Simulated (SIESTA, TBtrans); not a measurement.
# Transport through 5 atomic layers of AlAs(001), As-terminated, between Al(100) leads (relaxed at zero bias, lead layers held), first of a series, part 3 of 4

Aim: the trend of the conductance over a series that starts from 5 atomic layers of AlAs(001), As-terminated, between Al(100) leads (relaxed at zero bias, lead layers held). The current runs along the third cell vector; the first and last atoms are layers of the leads.

SIESTA 5.4.2 and TBtrans 5.4.2; PBE, numerical atomic orbitals (DZP), PseudoDojo norm-conserving files converted to PSML; Green functions with half-infinite leads (the session's first sound run).

So far, conductance (G₀): step 5 (transmission at zero bias, 31 atoms) 0.282. Also open channels of the lead: step 5 3.17.

### Step 6. The junction at zero bias, 35 atoms, case layers 9

This step: PBE, numerical atomic orbitals (DZP), PseudoDojo norm-conserving files converted to PSML; periodic run of the junction (SIESTA 5.4.2).

System of this step: 9 atomic layers of AlAs(001), As-terminated, between Al(100) leads as built, then relaxed. The cell holds 35 atoms: 30 Al and 5 As. Its edges and angles: a = 4.040 Å, b = 4.040 Å, c = 38.607 Å, α = 90.0°, β = 90.0°, γ = 90.0°. Regions: left electrode layer, 8 atoms (8 Al); scattering region, 19 atoms (14 Al and 5 As); right electrode layer, 8 atoms (8 Al). The structure's axis is c.

Changed here: layers 9.

The input, DEV.fdf:

```
SystemLabel DEV
NumberOfAtoms 35
NumberOfSpecies 2
%block ChemicalSpeciesLabel
  1 13 Al
  2 33 As
%endblock ChemicalSpeciesLabel
LatticeConstant 1.0 Ang
%block LatticeVectors
  4.040000 0.000000 0.000000
  0.000000 4.040000 0.000000
  0.000000 0.000000 38.607338
%endblock LatticeVectors
AtomicCoordinatesFormat Ang
%block AtomicCoordinatesAndAtomicSpecies
  0.000000 0.000000 1.010000 1
  2.020000 2.020000 1.010000 1
  2.020000 0.000000 3.030000 1
  0.000000 2.020000 3.030000 1
  0.000000 0.000000 5.050000 1
  2.020000 2.020000 5.050000 1
  2.020000 0.000000 7.070000 1
  0.000000 2.020000 7.070000 1
  -0.000000 -0.000000 8.959512 1
  2.020000 2.020000 9.037602 1
  2.020000 -0.000000 10.822484 1
  -0.000000 2.020000 10.981546 1
  -0.000000 0.000000 12.677736 2
  2.020000 0.000000 14.136815 1
  2.020000 2.020000 15.529390 2
  0.000000 2.020000 16.916668 1
  -0.000000 0.000000 18.294323 2
  2.020000 0.000000 19.672410 1
  2.020000 2.020000 21.060872 2
  -0.000000 2.020000 22.454028 1
  0.000000 0.000000 23.913996 2
  2.020000 0.000000 25.617272 1
  0.000000 2.020000 25.780601 1
  -0.000000 0.000000 27.661209 1
  2.020000 2.020000 27.575914 1
  2.020000 -0.000000 29.603539 1
  -0.000000 2.020000 29.588049 1
  0.000000 0.000000 31.537338 1
  2.020000 2.020000 31.537338 1
  2.020000 0.000000 33.557338 1
  0.000000 2.020000 33.557338 1
  0.000000 0.000000 35.577338 1
  2.020000 2.020000 35.577338 1
  2.020000 0.000000 37.597338 1
  0.000000 2.020000 37.597338 1
%endblock AtomicCoordinatesAndAtomicSpecies
XC.Functional GGA
XC.Authors PBE
PAO.BasisSize DZP
PAO.EnergyShift 0.01 Ry
PAO.SplitNorm 0.15
Mesh.Cutoff 250 Ry
ElectronicTemperature 300 K
Spin non-polarized
MaxSCFIterations 200
SCF.MustConverge true
SCF.DM.Tolerance 0.0001
SCF.H.Tolerance 0.001 eV
SCF.Mixer.Method Pulay
SCF.Mixer.Weight 0.05
SCF.Mixer.History 10
WriteMullikenPop 1
%block kgrid.MonkhorstPack
  6 0 0 0.0
  0 6 0 0.0
  0 0 2 0.0
%endblock kgrid.MonkhorstPack
%block TS.Elecs
  Left
  Right
%endblock TS.Elecs
%block TS.Elec.Left
  HS ELEC.TSHS
  DM-init bulk
  chemical-potential Left
  semi-inf-direction -A3
  electrode-position 1
  bulk true
  Eta 0.0001 eV
  Out-of-core true
  tbt.Out-of-core false
%endblock TS.Elec.Left
%block TS.Elec.Right
  HS ELEC.TSHS
  DM-init bulk
  chemical-potential Right
  semi-inf-direction +A3
  electrode-position end -1
  bulk true
  Eta 0.0001 eV
  Out-of-core true
  tbt.Out-of-core false
%endblock TS.Elec.Right
%block TS.ChemPots
  Left
  Right
%endblock TS.ChemPots
%block TS.ChemPot.Left
  mu V/2
  contour.eq
    begin
      C-Left
      T-Left
    end
%endblock TS.ChemPot.Left
%block TS.Contour.C-Left
  part circle
  from -60.0 eV + V/2 to -10 kT + V/2
  points 40
  method g-legendre
%endblock TS.Contour.C-Left
%block TS.Contour.T-Left
  part tail
  from prev to inf
  points 10
  method g-fermi
%endblock TS.Contour.T-Left
%block TS.ChemPot.Right
  mu -V/2
  contour.eq
    begin
      C-Right
      T-Right
    end
%endblock TS.ChemPot.Right
%block TS.Contour.C-Right
  part circle
  from -60.0 eV - V/2 to -10 kT - V/2
  points 40
  method g-legendre
%endblock TS.Contour.C-Right
%block TS.Contour.T-Right
  part tail
  from prev to inf
  points 10
  method g-fermi
%endblock TS.Contour.T-Right
TS.Elecs.Neglect.Principal true
TS.Contours.Eq.Pole 2.5 eV
%block TS.Contours.nEq
  neq
%endblock TS.Contours.nEq
%block TS.Contour.nEq.neq
  part line
  from -|V|/2 - 5 kT to |V|/2 + 5 kT
  delta 0.02 eV
  method mid-rule
%endblock TS.Contour.nEq.neq
Diag.ParallelOverK true
SaveElectrostaticPotential true
DM.UseSaveDM true
SolutionMethod diagon
TS.HS.Save true
```

Started as:

```console
$ OMP_NUM_THREADS=1 mpirun -n 4 siesta DEV.fdf > s1.scf0.out
```

Output:

```text
[...]
initatomlists: Number of atoms, orbitals, and projectors:     35   480   630
siesta: k-grid: Number of k-points = 46
Attempting to read DM from file... Failed...
InitMesh: MESH = 40 x 40 x 384 = 614400
[...]
iscf     Eharris(eV)        E_KS(eV)     FreeEng(eV)     dDmax    Ef(eV) dHmax(eV)
[...]
scf:   23   -16317.299412   -16317.299412   -16317.323486  0.000043 -4.248344  0.001967
   scf:   24   -16317.299413   -16317.299413   -16317.323487  0.000036 -4.248300  0.002090
   scf:   25   -16317.299412   -16317.299412   -16317.323487  0.000030 -4.248255  0.001047
   scf:   26   -16317.299412   -16317.299412   -16317.323487  0.000044 -4.248228  0.000337
[...]
SCF Convergence by DM+H criterion
max |DM_out - DM_in|         :     0.0000438878
max |H_out - H_in|      (eV) :     0.0003371416
SCF cycle converged after 26 iterations
siesta:         Total =  -16317.299412
siesta:         Fermi =      -4.248228
Job completed
```

Elapsed: 3.9 min, on 4 MPI ranks of Arm Neoverse V1, shared host; peak memory 1.7 GiB.

Numbers from this step:

| Item | Value |
| --- | --- |
| free energy | -16317.3235 eV |
| Fermi energy | -4.248 eV |
| orbitals | 480 |
| lead step | -0.05003 eV |

Counted from each run's Fermi level, the end layer's on-site energies lie 0.050 eV from those of the bulk electrode, a step that scatters a little. The largest force on an atom between the electrode layers is 0.41 eV/Å.

### Step 7. Transmission at zero bias, 35 atoms, case layers 9

This step: PBE, numerical atomic orbitals (DZP), PseudoDojo norm-conserving files converted to PSML; Hamiltonian of the periodic cell between leads' self-energies (TBtrans 5.4.2).

The input, TBT.fdf:

```
TS.Voltage 0 eV
TBT.HS DEV.TSHS
%block TBT.k
  12 0 0 0.0
  0 12 0 0.0
  0 0 1 0.0
%endblock TBT.k
%block TBT.Contour.line
  from -1.02 eV to 1.02 eV
  delta 0.04 eV
  method mid-rule
%endblock TBT.Contour.line
TBT.T.Bulk true
TBT.DOS.Gf true
TBT.T.Eig 0
TBT.Elecs.Eta 0.0001 eV
%include DEV.fdf
```

Started as:

```console
$ OMP_NUM_THREADS=1 mpirun -n 4 tbtrans TBT.fdf > s1.tbt0.out
```

Output:

```text
[set-up: chosen lines alone; mixer, timer, moment and ruler lines and repeats of a warning are left out throughout]
                           *  WELCOME TO TBtrans  *
reinit: Reading from file TBT.fdf
reinit: System Label: DEV
tbt: Number of transport k-points = 74
tbt: Electronic temperature (reference)             =  300.0000 K
tbt: No applied bias
tbt:           >> Electrodes <<
tbt: >> Left
tbt:   Chemical shift                               =    0.000000 eV
tbt:   Electronic temperature                       =  300.000000 K
[...]
tbt:   Electronic temperature                       =  300.000000 K
tbt:   Electrode self-energy imaginary Eta          =  0.1000E-03 eV
ts:              >> TBtrans contour <<
 Left principal cell is perfect!
 Right principal cell is perfect!
Region (19): [A]-device
  [ 9 -- 27 ]
  [ 1 -- 8 ]
  [ 9 -- 14 ]
  [ 28 -- 35 ]
  [ 21 -- 27 ]
Region (3): [TRI] device region
tbt: [memory] sum of electrode and sparse: 24.055 MB
tbt: Estimated file size of DEV.TBT.nc: 6.962 MB
[...]
Currents (ensure entire Fermi function window):
Left -> Right, V [V] / I [A]:  0.00000     V /  0.00000     A
Left -> Right, V [V] / P [W]:  0.00000     V /  0.00000     W
```

It took 2.3 min on 4 MPI ranks; peak memory 0.28 GiB.

One spin. The transmission by energy, zero at the Fermi level:

```
energy (eV)  transmission
     -1.000        0.0163
     -0.960        0.0170
     -0.880        0.0152
     -0.840        0.0135
     -0.800        0.0137
     -0.720        0.0225
     -0.680        0.0132
     -0.640        0.0109
     -0.560        0.0104
     -0.520        0.0112
     -0.440        0.0167
     -0.400        0.0129
     -0.360        0.0148
     -0.280        0.0325
     -0.240        0.0308
     -0.200        0.0300
     -0.120        0.0209
     -0.080        0.0210
     -0.040        0.0335
      0.000        0.0213
      0.040        0.0270
      0.080        0.0308
      0.120        0.0333
      0.200        0.0583
      0.240        0.0405
      0.280        0.0437
      0.360        0.0561
      0.400        0.0845
      0.440        0.0694
      0.520        0.0984
      0.560         0.118
      0.640         0.149
      0.680         0.159
      0.720         0.171
      0.800         0.175
      0.840         0.184
      0.880         0.204
      0.960         0.229
      1.000         0.231
```

The conductance is 0.0261 G0, 0.093 times that of the case layers 5. That is a thermal mean; T at the Fermi level itself gives 0.0213 G0, and T(E) is not smooth near it. Per area that is a resistance of 0.0806 Ω µm².

### Step 8. Transmission at zero bias, 39 atoms, case layers 13

System of this step: 13 atomic layers of AlAs(001), As-terminated, between Al(100) leads as built, then relaxed. The cell holds 39 atoms: 32 Al and 7 As. Its edges and angles: a = 4.040 Å, b = 4.040 Å, c = 44.352 Å, α = 90.0°, β = 90.0°, γ = 90.0°. Regions: left electrode layer, 8 atoms (8 Al); scattering region, 23 atoms (16 Al and 7 As); right electrode layer, 8 atoms (8 Al). The structure's axis is c.

Changed here: layers 13. The self-consistent run for this step, of the same form as before, is left out; it ended after 24 cycles.

TBT.fdf is that of step 7.

Started as:

```console
$ OMP_NUM_THREADS=1 mpirun -n 4 tbtrans TBT.fdf > s2.tbt0.out
```

Output:

```text
[set-up: chosen lines alone; mixer, timer, moment and ruler lines and repeats of a warning are left out throughout]
                           *  WELCOME TO TBtrans  *
reinit: Reading from file TBT.fdf
reinit: System Label: DEV
tbt: Number of transport k-points = 74
tbt: Electronic temperature (reference)             =  300.0000 K
tbt: No applied bias
tbt:           >> Electrodes <<
tbt: >> Left
tbt:   Chemical shift                               =    0.000000 eV
tbt:   Electronic temperature                       =  300.000000 K
[...]
tbt:   Electronic temperature                       =  300.000000 K
tbt:   Electrode self-energy imaginary Eta          =  0.1000E-03 eV
ts:              >> TBtrans contour <<
 Left principal cell is perfect!
 Right principal cell is perfect!
Region (23): [A]-device
  [ 9 -- 31 ]
  [ 1 -- 8 ]
  [ 9 -- 14 ]
  [ 32 -- 39 ]
  [ 25 -- 31 ]
Region (4): [TRI] device region
tbt: [memory] sum of electrode and sparse: 25.444 MB
tbt: Estimated file size of DEV.TBT.nc: 7.855 MB
[...]
Currents (ensure entire Fermi function window):
Left -> Right, V [V] / I [A]:  0.00000     V /  0.00000     A
Left -> Right, V [V] / P [W]:  0.00000     V /  0.00000     W
```

Wall time 2.5 min (4 MPI ranks); peak memory 0.28 GiB.

One spin. Transmission against energy, zero at the Fermi level:

energy (eV), log10 transmission and a bar from the least value:
```
   -1.000       -2.6 #######
   -0.920       -2.7 ######
   -0.880       -2.7 #####
   -0.800       -2.8 ####
   -0.720       -2.9 ###
   -0.640       -3.1 #
   -0.600       -3.1 
   -0.520       -3.1 
   -0.440       -3.1 
   -0.360       -2.6 #######
   -0.320       -2.7 #####
   -0.240       -2.5 ########
   -0.160       -2.4 #########
   -0.120       -2.7 #####
   -0.040       -2.8 ####
    0.000       -2.8 #####
    0.040       -2.6 ######
    0.120       -2.5 ########
    0.160       -2.5 ########
    0.240       -2.3 ##########
    0.320       -2.0 ##############
    0.360       -2.0 ##############
    0.440       -1.7 ##################
    0.520       -1.4 ######################
    0.600       -1.1 ##########################
    0.640       -1.1 ##########################
    0.720       -0.9 ############################
    0.800       -1.0 ###########################
    0.880       -0.8 ##############################
    0.920       -0.8 ##############################
    1.000       -0.8 #############################
```

The conductance is 0.00194 G0, 0.0069 times that of the case layers 5. That is a thermal mean; T at the Fermi level itself gives 0.00173 G0, and T(E) is not smooth near it. Per area that is a resistance of 1.09 Ω µm².

### Step 9. Transmission at zero bias, 43 atoms, case layers 17

System of this step: 17 atomic layers of AlAs(001), As-terminated, between Al(100) leads as built, then relaxed. The cell holds 43 atoms: 34 Al and 9 As. Cell: a = 4.040 Å, b = 4.040 Å, c = 50.097 Å, α = 90.0°, β = 90.0°, γ = 90.0°. Regions: left electrode layer, 8 atoms (8 Al); scattering region, 27 atoms (18 Al and 9 As); right electrode layer, 8 atoms (8 Al). The structure's axis is c.

Changed here: layers 17. The self-consistent run for this step, of the same form as before, is left out; it ended after 27 cycles.

TBT.fdf is that of step 8.

Started as:

```console
$ OMP_NUM_THREADS=1 mpirun -n 4 tbtrans TBT.fdf > s3.tbt0.out
```

Output:

```text
[set-up: chosen lines alone; mixer, timer, moment and ruler lines and repeats of a warning are left out throughout]
                           *  WELCOME TO TBtrans  *
reinit: Reading from file TBT.fdf
reinit: System Label: DEV
tbt: Number of transport k-points = 74
tbt: Electronic temperature (reference)             =  300.0000 K
tbt: No applied bias
tbt:           >> Electrodes <<
tbt: >> Left
tbt:   Chemical shift                               =    0.000000 eV
tbt:   Electronic temperature                       =  300.000000 K
[...]
tbt:   Electronic temperature                       =  300.000000 K
tbt:   Electrode self-energy imaginary Eta          =  0.1000E-03 eV
ts:              >> TBtrans contour <<
 Left principal cell is perfect!
 Right principal cell is perfect!
Region (27): [A]-device
  [ 9 -- 35 ]
  [ 1 -- 8 ]
  [ 9 -- 14 ]
  [ 36 -- 43 ]
  [ 29 -- 35 ]
Region (5): [TRI] device region
tbt: [memory] sum of electrode and sparse: 26.834 MB
tbt: Estimated file size of DEV.TBT.nc: 8.748 MB
[...]
Currents (ensure entire Fermi function window):
Left -> Right, V [V] / I [A]:  0.00000     V /  0.00000     A
Left -> Right, V [V] / P [W]:  0.00000     V /  0.00000     W
```

Run time: 2.8 min. Hardware: 4 MPI ranks; peak memory 0.28 GiB.

One spin. Transmission against energy, zero at the Fermi level:

```
energy (eV)  transmission
     -1.000        5.8e-4
     -0.920        4.2e-4
     -0.800        2.4e-4
     -0.720        3.5e-4
     -0.600        9.1e-5
     -0.520        8.4e-5
     -0.440        1.3e-4
     -0.320        1.6e-4
     -0.240        1.6e-4
     -0.160        2.5e-4
     -0.040        1.9e-4
      0.000        1.5e-4
      0.040        1.8e-4
      0.160        3.7e-4
      0.240        6.5e-4
      0.320       0.00258
      0.440        0.0115
      0.520        0.0242
      0.600        0.0729
      0.720        0.0923
      0.800        0.0887
      0.920         0.139
      1.000         0.166
```

The conductance is 1.8e-4 G0, 6.2e-4 times that of the case layers 5. That is a thermal mean; T at the Fermi level itself gives 1.5e-4 G0, and T(E) is not smooth near it. Per area that is a resistance of 12.0 Ω µm².

### Step 10. T(E) at 0 V, 47 atoms, case layers 21

System of this step: 21 atomic layers of AlAs(001), As-terminated, between Al(100) leads as built, then relaxed. The cell holds 47 atoms: 36 Al and 11 As. Its edges and angles: a = 4.040 Å, b = 4.040 Å, c = 55.842 Å, α = 90.0°, β = 90.0°, γ = 90.0°. Regions: left electrode layer, 8 atoms (8 Al); scattering region, 31 atoms (20 Al and 11 As); right electrode layer, 8 atoms (8 Al). The structure's axis is c.

Changed here: layers 21. The self-consistent run for this step, of the same form as before, is left out; it ended after 32 cycles.

Edit TBT.fdf of step 9 so:

```diff
@@ -3,4 +3,4 @@
 %block TBT.k
-  12 0 0 0.0
-  0 12 0 0.0
+  8 0 0 0.0
+  0 8 0 0.0
   0 0 1 0.0
@@ -14,3 +14,3 @@
 TBT.DOS.Gf true
-TBT.T.Eig 0
+TBT.T.Eig 3
 TBT.Elecs.Eta 0.0001 eV
```

Started as:

```console
$ OMP_NUM_THREADS=1 mpirun -n 4 tbtrans TBT.fdf > s4.tbt0.out
```

Output:

```text
[set-up: chosen lines alone; mixer, timer, moment and ruler lines and repeats of a warning are left out throughout]
                           *  WELCOME TO TBtrans  *
reinit: Reading from file TBT.fdf
reinit: System Label: DEV
tbt: Number of transport k-points = 34
tbt: Electronic temperature (reference)             =  300.0000 K
tbt: No applied bias
tbt:           >> Electrodes <<
tbt: >> Left
tbt:   Chemical shift                               =    0.000000 eV
tbt:   Electronic temperature                       =  300.000000 K
[...]
tbt:   Electronic temperature                       =  300.000000 K
tbt:   Electrode self-energy imaginary Eta          =  0.1000E-03 eV
ts:              >> TBtrans contour <<
 Left principal cell is perfect!
 Right principal cell is perfect!
Region (31): [A]-device
  [ 9 -- 39 ]
  [ 1 -- 8 ]
  [ 9 -- 14 ]
  [ 40 -- 47 ]
  [ 33 -- 39 ]
Region (5): [TRI] device region
tbt: [memory] sum of electrode and sparse: 28.222 MB
tbt: Estimated file size of DEV.TBT.nc: 4.453 MB
[...]
Currents (ensure entire Fermi function window):
Left -> Right, V [V] / I [A]:  0.00000     V /  0.00000     A
Left -> Right, V [V] / P [W]:  0.00000     V /  0.00000     W
```

The job ended after 79 s (4 MPI ranks; peak memory 0.29 GiB).

One spin. Transmission against energy, zero at the Fermi level:

energy (eV), log10 transmission and a bar from the least value:
```
   -1.000       -3.5 #########
   -0.920       -3.7 ########
   -0.800       -4.0 #####
   -0.720       -4.2 ####
   -0.600       -4.4 ##
   -0.520       -4.6 #
   -0.440       -4.6 
   -0.320       -4.6 #
   -0.240       -4.5 ##
   -0.160       -4.7 
   -0.040       -4.6 #
    0.000       -4.5 #
    0.040       -4.5 ##
    0.160       -4.2 ####
    0.240       -3.7 ########
    0.320       -2.7 ###############
    0.440       -1.5 ########################
    0.520       -1.5 ########################
    0.600       -1.6 ########################
    0.720       -1.4 #########################
    0.800       -0.9 #############################
    0.880       -0.7 ##############################
    0.920       -0.8 #############################
    1.000       -0.9 #############################
```

The conductance is 3.0e-5 G0, 1.1e-4 times that of the case layers 5. The largest eigenchannels at the Fermi level pass 2.4e-5 and 4.7e-6 (means over the transverse mesh). The thermopower is negative, since T(E) rises through the Fermi level. Per area that is a resistance of 70.8 Ω µm².

### Step 11. Trend over the series

This step: conductance over a series of junctions (SIESTA post-processed).

The members are gathered to read the trend.

Table of conductance by layers:

```
layers  conductance (G0 = 2e²/h, a cell)
  5.00                             0.282
  9.00                            0.0261
 13.00                           0.00194
 17.00                            1.8e-4
 21.00                            3.0e-5
```

[end of part 3 of 4]

[Logs are printed without paths, hosts, clocks, repeated set-up lines and the standing remarks that a program may print on its own settings, such as how far it seeks lower states.]

[Hosts, paths, dates, database ids (printed as entryN), source tags and the programs' standing remarks are cut or masked in the printed files.]

[The hand estimate by Mott's formula is printed only where it lies within 25 % of the full integral.]
